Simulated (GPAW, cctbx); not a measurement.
## Reading charge transfer from structure factors

CsPbBr3, Pm-3m (no. 221), a = 5.9692 Å, b = 5.9692 Å, c = 5.9692 Å, α = 90.00°, β = 90.00°, γ = 90.00°.

```
atom  mult.    x    y    z
 Pb1      1  1/2  1/2  1/2
 Cs1      1    0    0    0
 Br1      3    0  1/2  1/2
```

The structure was built from the perovskite structure type, with a starting volume within about 10 % of a database entry's, and then relaxed; it need not be the stable form.

Absolute values of the static structure factors of the conventional cell from DFT (PBE, GPAW) against free spherical atoms, in electrons:

| hkl | d (Å) | free atoms | crystal |
| --- | --- | --- | --- |
| 010 | 5.969 | 60.16 | 60.20 |
| 011 | 4.221 | 93.95 | 93.64 |
| 111 | 3.446 | 64.68 | 65.14 |
| 020 | 2.985 | 206.06 | 206.34 |
| 021 | 2.670 | 54.12 | 54.19 |
| 121 | 2.437 | 85.12 | 85.21 |
| 022 | 2.110 | 186.63 | 186.56 |
| 122 | 1.990 | 50.36 | 50.35 |
| 030 | 1.990 | 50.36 | 50.39 |
| 031 | 1.888 | 79.12 | 79.21 |

**Question.** Which way does charge move, and which reflections show it best?

Project each element's phase sum on the total phase. |F| rises if density moves to atoms that scatter in phase and falls if it moves to atoms that scatter against it; the rule is for low angles, since changes of shape take over beyond. Where all elements are in phase the terms compete, and the compactness of the donor's and the acceptor's density matters too.

| hkl | Pb in phase | Cs in phase | Br in phase | change (e) | (%) |
| --- | --- | --- | --- | --- | --- |
| 010 | +1.0 | -1.0 | +1.0 | +0.04 | +0.1 |
| 011 | +1.0 | +1.0 | -1.0 | -0.31 | -0.3 |
| 111 | -1.0 | +1.0 | +3.0 | +0.46 | +0.7 |
| 020 | +1.0 | +1.0 | +3.0 | +0.28 | +0.1 |
| 021 | +1.0 | -1.0 | +1.0 | +0.07 | +0.1 |
| 121 | +1.0 | +1.0 | -1.0 | +0.09 | +0.1 |
| 022 | +1.0 | +1.0 | +3.0 | -0.07 | 0.0 |
| 122 | +1.0 | -1.0 | +1.0 | -0.01 | 0.0 |

Low-angle reflections that set elements apart and change by more than 0.05 e: 011, 111, 021 and 121 (010 and 122 hardly move and tell little). The signs fit a gain of density on Br and a loss on Pb and Cs, apart from 121. The best witness is 111, +0.7 %, where Br enters with +3.0. The real-space density agrees: Voronoi charges Pb +0.38, Cs +0.24, Br -0.20 e. The shortest bond, Pb–Br, has Δρ = +0.02 e/Å³ at its midpoint.

What the underlying runs cost (CsPbBr3), on shared hosts:

| program | run | level | atoms | k-mesh | cutoff | hardware | wall time |
| --- | --- | --- | --- | --- | --- | --- | --- |
| GPAW | relaxation | PBE | 5 | 3×3×3 | 570 eV | 4 MPI ranks of Intel Xeon Platinum 8581C at 2.10GHz (Emerald Rapids) | 21 s |
| GPAW | SCF and density | PBE | 5 | 3×3×3 | 450 eV | 4 MPI ranks of Intel Xeon Platinum 8581C at 2.10GHz (Emerald Rapids) | 7.3 s |
| cctbx | structure factors | – | – | – | – | 1 thread of Intel Xeon Platinum 8581C at 2.10GHz (Emerald Rapids) | 0.25 s |

Each time is that of one step. Some steps read the files of earlier runs, which need not all be listed here.

[Outputs are excerpts: Python notices, other lines and further rows are left out; steps that failed or that the build refused (PBEsol, TPSS) are not shown.]

[Logs are printed without paths, hosts, clocks, repeated set-up lines and the standing remarks that a program may print on its own settings, such as how far it seeks lower states.]
